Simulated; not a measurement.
## Ga(1−x)Al(x)N (zinc blende start): volume against x, fitted and tested on a withheld row

System: Ga(1−x)Al(x)N (zinc blende start). Ordered cells of 8 atoms, one for each x, each relaxed inside the symmetry of its start. From the study “Lattice and modes of Ga(1−x)Al(x)N (zinc blende start)”.

Method: DFT LDA, scalar-relativistic, plane waves, PAW; PAW set soft_1. Settings shared by all rows: cutoff 420 eV, 6×6×6 k-mesh. The PAW files were made for PBE; the program adapts parts of them to the functional of the run, but their partial waves stay those of PBE, an approximation that was not tested in this session.

One ordering for each x.

Computed values, one withheld:

| x | volume (Å³/atom) |
| --- | --- |
| 0 | 11.054 |
| 0.25 | 10.843 |
| 0.5 | 10.636 |
| 0.75 | ? |
| 1 | 10.233 |

**Question.** Fit the rows given and predict the volume at x = 0.75.

**Law.** Alloy properties are written as the straight line between the end members (for lattice constants, Vegard's rule) less a bowing term b x (1 − x). In symbols, y = c0 (1 − x) + c1 x − c2 x (1 − x), with volume in Å³/atom.

**Fit.** Least squares on 4 rows gives c0 = 11.054, c1 = 10.233 and c2 = 0.030182.

| x | computed | fit | computed − fit |
| --- | --- | --- | --- |
| 0 | 11.054 | 11.0540 | 0.0000 |
| 0.25 | 10.843 | 10.8431 | -0.0001 |
| 0.5 | 10.636 | 10.6360 | 0.0000 |
| 1 | 10.233 | 10.2330 | 0.0000 |

The bowing parameter is b = c2 = 0.0302 Å³/atom; at x = 0.5 it moves the value by -0.071 % from the straight line.

**Prediction.** At x = 0.75 the law predicts 10.4326 Å³/atom. The computed value is 10.432 Å³/atom, within one unit of its last digit of the prediction. The row lies between fitted rows, so this is an interpolation.

Measured cost of this study's runs, whether or not they are used above (LDA, 8 atoms, k-mesh 6×6×6, cutoff 420 eV), all on 4 threads of Arm Neoverse V1, shared host:

| run | formula | runs | wall time |
| --- | --- | --- | --- |
| cell relaxation | GaN | 2 | 5.6 to 16 s each |
| DFPT phonons | GaN | 1 | 65 s |
| cell relaxation | AlN | 2 | 2.5 to 7.5 s each |
| DFPT phonons | AlN | 1 | 26 s |
| cell relaxation | AlGaN2 | 2 | 10 to 24 s each |
| DFPT phonons | AlGaN2 | 1 | 1.9 min |
| cell relaxation | AlGa3N4 | 2 | 6.2 to 14 s each |
| DFPT phonons | AlGa3N4 | 1 | 1.7 min |
| cell relaxation | Al3GaN4 | 2 | 3.6 to 11 s each |
| DFPT phonons | Al3GaN4 | 1 | 64 s |

[Hosts, paths, dates, database ids (printed as entryN), source tags and the programs' standing remarks are cut or masked in the printed files.]
